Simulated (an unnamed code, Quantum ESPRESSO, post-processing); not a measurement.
# honeycomb InP, 1 layer: response to a perpendicular field, part 6 of 7

Aim: how honeycomb InP, 1 layer screens a field along its normal, and what the field does to its bands.

Quantum ESPRESSO 7.5; plane-wave DFT, RPBE, GBRV ultrasoft pseudopotentials made under PBE; geometry and cross-check by the unnamed code with PAW datasets.

So far. Step 13 (Band structure: field -0.2 V/Å): Along this path the valence top lies at K and the conduction bottom at Γ. Step 14 (Density by pp.x): The density integrates to 18.000 electrons, as the 18 of the input ask.

## 19. Cross-check with the unnamed code: field 0.1 V/Å

A second code with its own PAW datasets, on the same atoms.

Level of this step: plane-wave DFT, PBE, unnamed-code PAW (unnamed code).

input.yaml

```yaml
crystal:
  lattice:
    - [4.2203226228, 0.0, 0.0]
    - [-2.1101613114, 3.6549066035, 0.0]
    - [0.0, 0.0, 17.5]
  atoms:
    - { symbol: P, position: [0.6666666667, 0.3333333333, 0.4857751253] }
    - { symbol: In, position: [0.3333333333, 0.6666666667, 0.5142248747] }
kpoints:
  mp_grid: { grid: [6, 6, 1] }
hamiltonian:
  xc: pbe
scf:
  occupations: { method: fermi_dirac, width: 0.054 }
  convergence: { dr2_threshold: 1.0e-09 }
efield:
  axis: 3
  dipole_correction: true
  ramp_position: 0.97
  ramp_width: 0.04
  amplitude: 0.1
output:
  write_potential: true
  write_density: true
  volumetric_format: npy
```

Started as:

```console
$ dft run input.yaml --threads 2 --pin off --max-ram 4096MiB --backend cpu --events-out ev --progress --plain --runs-dir out
```

Numbers of over 12 decimals in the logs are rounded to 6 here.

Log:

```text
[...]
Crystal: 2 atoms, lattice volume = 269.935 Å³
Basis set: ecut = 420 eV, 5261 PW (Γ)
Bands: 13, of which v1, the nominal top of the filled ones, is band 9 counted from 1 (8 counted from 0)
Symmetry: 6 space group operations
[...]
k-points: 7 of 36 (time reversal used)
[...]
SCF iter   1: F=—  HF=-6353.805440 eV  |F-HF|=—  |Δ(HF+E_count)|=         —  Δρ=1.90e-2  dr2=2.45e0  ethr=3.10e-3  p=0.027 e·Å  D=1.81e-2 V/Å  ΔV_dip=-0.32 eV  dr2_dipole=8.30e-2  V_vac-E_F(+/−)=6.71/5.44 eV  ⟨swp⟩=7.3  Hψ=671  notcnv=0
[...]
SCF iter  10: F=-6353.138529 eV  HF=-6353.138529 eV  |F-HF|=2.22e-10  |Δ(HF+E_count)|=  4.45e-10  Δρ=1.96e-7  dr2=2.66e-10  ethr=5.56e-12  p=0.113 e·Å  D=7.55e-2 V/Å  ΔV_dip=-1.32 eV  dr2_dipole=5.56e-11  V_vac-E_F(+/−)=4.70/4.43 eV  ⟨swp⟩=5.9  Hψ=346  notcnv=0
SCF 1 converged in 10 iterations: F = -6353.138529 eV  dr2 = 2.66e-10
[...]
WARN: The output density's exchange-correlation potential varies sharply where the density is thin. Do not read a vacuum level from v_tot or v_xc, or from such a field of the output density. On a cell that repeats whose density bears no net charge and no dipole along the vacuum's axis use v_es (v_loc + v_h of the components); under efield.dipole_correction with no amplitude use v_es + v_field, which holds any externa [...]
SCF converged after 10 iterations
Free energy (F): -6353.138529 eV
[...]
Internal energy: -6353.138524 eV  (E = F + TS)
E sigma→0 (E₀):  -6353.138526 eV
Entropy (-TS):   -0.000005 eV (-0.003 meV/atom)
Fermi energy:    -2.397900 eV
Dipole field:    D = 0.075503 V/Å  (p = 0.112633 e·Å, saw-weighted, corrected)
Work function:   not extracted (applied field tilts the vacuum); planar V_es + V_field profile in the machine report
[...]
--- Band table (eV; the first three rows and the last of 7) ---
  k-point 0: bands = [... 5 lower, -13.0016, -4.8878, -3.1455, -3.1455, -1.8911, 0.6860, 2.0079, 2.0079]
  k-point 1: bands = [... 5 lower, -12.7715, -5.3234, -4.2308, -3.5480, -0.6944, 0.8224, 1.8783, 2.3147]
  k-point 2: bands = [... 5 lower, -12.1706, -7.1508, -4.1720, -3.7623, -0.6101, 0.2938, 2.4497, 3.2948]
  k-point 6: bands = [... 5 lower, -11.4899, -8.0778, -5.7869, -2.9444, -0.7885, 2.4586, 2.4922, 3.8865]
```

Wall time 2.1 s (2 threads of Arm Neoverse V1, shared host); peak memory 0.37 GiB.

Numbers from this step:

| Item | Value |
| --- | --- |
| free energy | -6353.1385 eV |
| Fermi energy | -2.398 eV |
| gap by band count | 1.053 eV |
| dipole along the normal | 0.1126 e·Å |

At 0.1 V/Å the unnamed code's dipole is 0.1126 e Å against 0.1178 from pw.x, under another functional.

## 20. Cross-check with the unnamed code: field -0.1 V/Å

input.yaml is the input of step 19 with these lines changed:

```diff
@@ -20,3 +20,3 @@
   ramp_width: 0.04
-  amplitude: 0.1
+  amplitude: -0.1
 output:
```

Log:

```text
[...]
Crystal: 2 atoms, lattice volume = 269.935 Å³
Basis set: ecut = 420 eV, 5261 PW (Γ)
Bands: 13, of which v1, the nominal top of the filled ones, is band 9 counted from 1 (8 counted from 0)
Symmetry: 6 space group operations
[...]
k-points: 7 of 36 (time reversal used)
[...]
--- Band table (eV; the first three rows and the last of 7) ---
  k-point 0: bands = [... 5 lower, -13.0435, -4.9422, -3.1868, -3.1868, -1.9228, 0.4404, 1.7631, 1.9667]
  k-point 1: bands = [... 5 lower, -12.8136, -5.3729, -4.2714, -3.5893, -0.7430, 0.6399, 1.7416, 2.0931]
  k-point 2: bands = [... 5 lower, -12.2132, -7.1934, -4.2135, -3.8064, -0.6610, 0.2196, 2.2042, 3.0827]
  k-point 6: bands = [... 5 lower, -11.5332, -8.1192, -5.8283, -2.9817, -0.8582, 2.4012, 2.4361, 3.7059]
[key lines of the parts left out:]
SCF converged after 10 iterations
Free energy (F): -6353.121489 eV
Fermi energy:    -2.432490 eV
Dipole field:    D = 0.038712 V/Å  (p = 0.057750 e·Å, saw-weighted, corrected)
```

The job ended after 2.2 s (2 threads; peak memory 0.37 GiB).

Numbers from this step:

* free energy: -6353.1215 eV
* Fermi energy: -2.432 eV
* gap by band count: 1.059 eV
* dipole along the normal: 0.05775 e·Å

## 21. Dipole against field, the unnamed code

The dipole along the normal, dipole moment by applied field:

```
applied field (V/Å)  dipole along the normal, dipole moment (e·Å)
            -0.1000                                        0.0577
             0.0000                                        0.0852
             0.1000                                         0.113
```

## 22. Ground state, with smearing = mp and degauss = 0.05

How much does a setting matter? One run is repeated with a change.

Level of this step: plane-wave DFT, RPBE, GBRV ultrasoft pseudopotentials made under PBE (Quantum ESPRESSO 7.5). input_dft overrides the functional of the files.

f1.w0.in

```
&control
  prefix = 'f1.w0'
  outdir = './out'
  pseudo_dir = './pseudo'
  calculation = 'scf'
  tprnfor = .true.
  tefield = .true.
  dipfield = .true.
/
&system
  ibrav = 0
  nat = 2
  ntyp = 2
  ecutwfc = 40
  ecutrho = 200
  input_dft = 'rpbe'
  occupations = 'smearing'
  smearing = 'mp'
  degauss = 0.05
  edir = 3
  emaxpos = 0.97
  eopreg = 0.04
  eamp = 0.00194469
/
&electrons
  conv_thr = 1e-09
  mixing_beta = 0.4
  electron_maxstep = 120
  mixing_mode = 'plain'
/
ATOMIC_SPECIES
  P   30.9738  p_pbe_v1.5.uspp.F.UPF
  In  114.8180  in_pbe_v1.4.uspp.F.UPF
CELL_PARAMETERS angstrom
  4.22032262281796 0.00000000000000 -0.00000000000000
  -2.11016131140898 3.65490660352653 -0.00000000000000
  -0.00000000000000 -0.00000000000000 17.50000000000000
ATOMIC_POSITIONS crystal
  P   0.666666666667 0.333333333333 0.485775125302
  In  0.333333333333 0.666666666667 0.514224874698
K_POINTS automatic
  6 6 1 0 0 0
```

Started as:

```console
$ OMP_NUM_THREADS=1 mpirun -n 2 pw.x -nk 2 -in f1.w0.in > f1.w0.out
```

Log:

```text
[banner, memory and clock lines left out]
Program PWSCF v.7.5 starts
[citation notice left out]

[...]
bravais-lattice index     =            0
     lattice parameter (alat)  =       7.9753  a.u.
     unit-cell volume          =    1821.6150 (a.u.)^3
     number of atoms/cell      =            2
     number of atomic types    =            2
     number of electrons       =        18.00
     number of Kohn-Sham states=           13
     kinetic-energy cutoff     =      40.0000  Ry
     charge density cutoff     =     200.0000  Ry
     scf convergence threshold =      1.0E-09
     mixing beta               =       0.4000
     number of iterations used =            8  plain     mixing
     Exchange-correlation= RPBE
                           (   1   4  44   4   0   0   0)

[...]
PseudoPot. # 1 for P  read from file:
     ./pseudo/p_pbe_v1.5.uspp.F.UPF
     Pseudo is Ultrasoft + core correction, Zval =  5.0
     Generated by new atomic code, or converted to UPF format
     Using radial grid of  903 points,  6 beta functions with:
                l(1) =   0
                l(2) =   0
                l(3) =   1
                l(4) =   1
                l(5) =   2
                l(6) =   2
     Q(r) pseudized with  8 coefficients,  rinner =    1.300   1.300   1.300
                                                       1.300   1.300

     PseudoPot. # 2 for In read from file:
     ./pseudo/in_pbe_v1.4.uspp.F.UPF
     Pseudo is Ultrasoft + core correction, Zval = 13.0
     Generated by new atomic code, or converted to UPF format
     Using radial grid of  889 points,  6 beta functions with:
                l(1) =   0
                l(2) =   0
                l(3) =   1
                l(4) =   1
                l(5) =   2
                l(6) =   2
     Q(r) pseudized with  6 coefficients,  rinner =    1.400   1.400   1.400
                                                       1.400   1.400

     atomic species   valence    mass     pseudopotential
     P                 5.00    30.97380     P ( 1.00)
     In               13.00   114.81800     In( 1.00)

     No symmetry found

[...]
number of k points=    20  Methfessel-Paxton smearing, width (Ry)=  0.0500
[...]
Dense  grid:    86843 G-vectors     FFT dimensions: (  36,  36, 150)

     Smooth grid:    62119 G-vectors     FFT dimensions: (  36,  36, 135)

     Initial potential from superposition of free atoms

     starting charge      16.4998, renormalised to      18.0000

     negative rho (up, down):  3.808E-04 0.000E+00

     Adding external electric field

     Computed dipole along edir(3) :
        Dipole                0.4275 Ry au,          1.0867 Debye
        Dipole field          0.0029 Ry au,

        E field amplitude [Ha a.u.]:  1.9447E-03
        Potential amp.       -0.0638 Ry
        Total length         31.7474 bohr

     Starting wfcs are   13 randomized atomic wfcs

     Self-consistent Calculation

     iteration #  1     ecut=    40.00 Ry     beta= 0.40
     Davidson diagonalization with overlap
     ethr =  1.00E-02,  avg # of iterations =  7.4

     negative rho (up, down):  1.943E-04 0.000E+00

     Adding external electric field

     Computed dipole along edir(3) :
        Dipole                0.4535 Ry au,          1.1527 Debye
        Dipole field          0.0031 Ry au,

        E field amplitude [Ha a.u.]:  1.9447E-03
        Potential amp.       -0.0752 Ry
        Total length         31.7474 bohr

     total energy              =    -148.43970922 Ry
     estimated scf accuracy    <       2.50898517 Ry

     iteration #  2     ecut=    40.00 Ry     beta= 0.40
[...]
negative rho (up, down):  1.773E-04 0.000E+00

[...]
Dipole                0.0269 Ry au,          0.0683 Debye
[...]
E field amplitude [Ha a.u.]:  1.9447E-03
[...]
total energy              =    -149.04318827 Ry
     estimated scf accuracy    <       0.09194235 Ry

     iteration #  3     ecut=    40.00 Ry     beta= 0.40
[...]
negative rho (up, down):  2.021E-04 0.000E+00

[...]
Dipole                0.2486 Ry au,          0.6320 Debye
[...]
E field amplitude [Ha a.u.]:  1.9447E-03
[...]
total energy              =    -149.06074649 Ry
     estimated scf accuracy    <       0.03880151 Ry

     iteration #  4     ecut=    40.00 Ry     beta= 0.40
[...]
negative rho (up, down):  2.184E-04 0.000E+00

[...]
Dipole                0.2425 Ry au,          0.6162 Debye
[...]
E field amplitude [Ha a.u.]:  1.9447E-03
[...]
total energy              =    -149.06553496 Ry
     estimated scf accuracy    <       0.00454346 Ry

     iteration #  5     ecut=    40.00 Ry     beta= 0.40
[...]
negative rho (up, down):  2.418E-04 0.000E+00

[...]
Dipole                0.2286 Ry au,          0.5811 Debye
[...]
E field amplitude [Ha a.u.]:  1.9447E-03
[...]
total energy              =    -149.06577905 Ry
     estimated scf accuracy    <       0.00032711 Ry

     iteration #  6     ecut=    40.00 Ry     beta= 0.40
[...]
negative rho (up, down):  2.288E-04 0.000E+00

[...]
Dipole                0.2326 Ry au,          0.5913 Debye
[...]
E field amplitude [Ha a.u.]:  1.9447E-03
[...]
total energy              =    -149.06584964 Ry
     estimated scf accuracy    <       0.00002067 Ry

     iteration #  7     ecut=    40.00 Ry     beta= 0.40
[...]
negative rho (up, down):  2.218E-04 0.000E+00

[...]
Dipole                0.2337 Ry au,          0.5941 Debye
[...]
E field amplitude [Ha a.u.]:  1.9447E-03
[...]
total energy              =    -149.06586062 Ry
     estimated scf accuracy    <       0.00000196 Ry

     iteration #  8     ecut=    40.00 Ry     beta= 0.40
[...]
negative rho (up, down):  2.192E-04 0.000E+00

[...]
Dipole                0.2329 Ry au,          0.5921 Debye
[...]
E field amplitude [Ha a.u.]:  1.9447E-03
[...]
total energy              =    -149.06586082 Ry
     estimated scf accuracy    <       0.00000071 Ry

     iteration #  9     ecut=    40.00 Ry     beta= 0.40
[...]
negative rho (up, down):  2.185E-04 0.000E+00

[...]
Dipole                0.2329 Ry au,          0.5920 Debye
[...]
E field amplitude [Ha a.u.]:  1.9447E-03
[...]
total energy              =    -149.06586100 Ry
     estimated scf accuracy    <       0.00000003 Ry

     iteration # 10     ecut=    40.00 Ry     beta= 0.40
[...]
negative rho (up, down):  2.184E-04 0.000E+00

[...]
Dipole                0.2330 Ry au,          0.5922 Debye
[...]
E field amplitude [Ha a.u.]:  1.9447E-03
[...]
total energy              =    -149.06586102 Ry
     estimated scf accuracy    <          8.8E-09 Ry

     iteration # 11     ecut=    40.00 Ry     beta= 0.40
[...]
negative rho (up, down):  2.187E-04 0.000E+00

[...]
Dipole                0.2329 Ry au,          0.5921 Debye
[...]
E field amplitude [Ha a.u.]:  1.9447E-03
[...]
End of self-consistent calculation

          k = 0.0000 0.0000 0.0000 (  7687 PWs)   bands (ev):

   -16.9564 -16.8166 -16.8166 -16.7263 -16.7263 -12.8566  -4.7491  -3.0090
    -3.0090  -1.6818   0.7116   1.9679   2.1714

          k = 0.0000 0.1925 0.0000 (  7744 PWs)   bands (ev):

   -16.9469 -16.8249 -16.8059 -16.7315 -16.7196 -12.6270  -5.1705  -4.0822
    -3.4100  -0.5247   0.9047   1.9849   2.2802

[...]
the Fermi energy is    -1.5770 ev

!    total energy              =    -149.06586100 Ry
     estimated scf accuracy    <          5.7E-10 Ry
     smearing contrib. (-TS)   =       0.00399253 Ry
     internal energy E=F+TS    =    -149.06985353 Ry

     The total energy is F=E-TS. E is the sum of the following terms:
     one-electron contribution =    -370.37929194 Ry
     hartree contribution      =     191.15824726 Ry
     xc contribution           =     -43.74440694 Ry
     ewald contribution        =      73.89612977 Ry
     electric field correction =      -0.00053167 Ry

     convergence has been achieved in  11 iterations

     negative rho (up, down):  2.187E-04 0.000E+00

     Forces acting on atoms (cartesian axes, Ry/au):

     atom    1 type  1   force =     0.00000012    0.00000001    0.00127664
     atom    2 type  2   force =    -0.00000012   -0.00000001   -0.00127664

     Total force =     0.001805     Total SCF correction =     0.000057

[...]
```

The changed values were drawn from a wide range, not chosen for quality; the comparison shows what they did here together.

Beside the run it was changed from:

```
                     quantity   this run  unchanged run  difference
dipole along the normal (e·Å)     0.1233         0.1178      0.0055
             free energy (eV)  -2028.144      -2028.146      0.0021
               SCF iterations         11              7
```

The free energy moves by +1 meV an atom.

This run starts from superposed atoms, the unchanged one from a saved density, so their iteration counts don't compare.

The free energy holds the smearing's entropy term, so it moves with degauss by construction.

The physical values in this table move by up to 4.7 %.

(Continued in part 7 of 7.)

[Logs are printed without paths, hosts, clocks, repeated set-up lines and the standing remarks that a program may print on its own settings, such as how far it seeks lower states.]

[Hosts, paths, dates, database ids (printed as entryN), source tags and the programs' standing remarks are cut or masked in the printed files.]

[Maps of the electrostatic potential energy from the unnamed code leave out the sawtooth potential of an applied field or a dipole correction, so their vacuum need not be flat; planar profiles and work functions include it.]
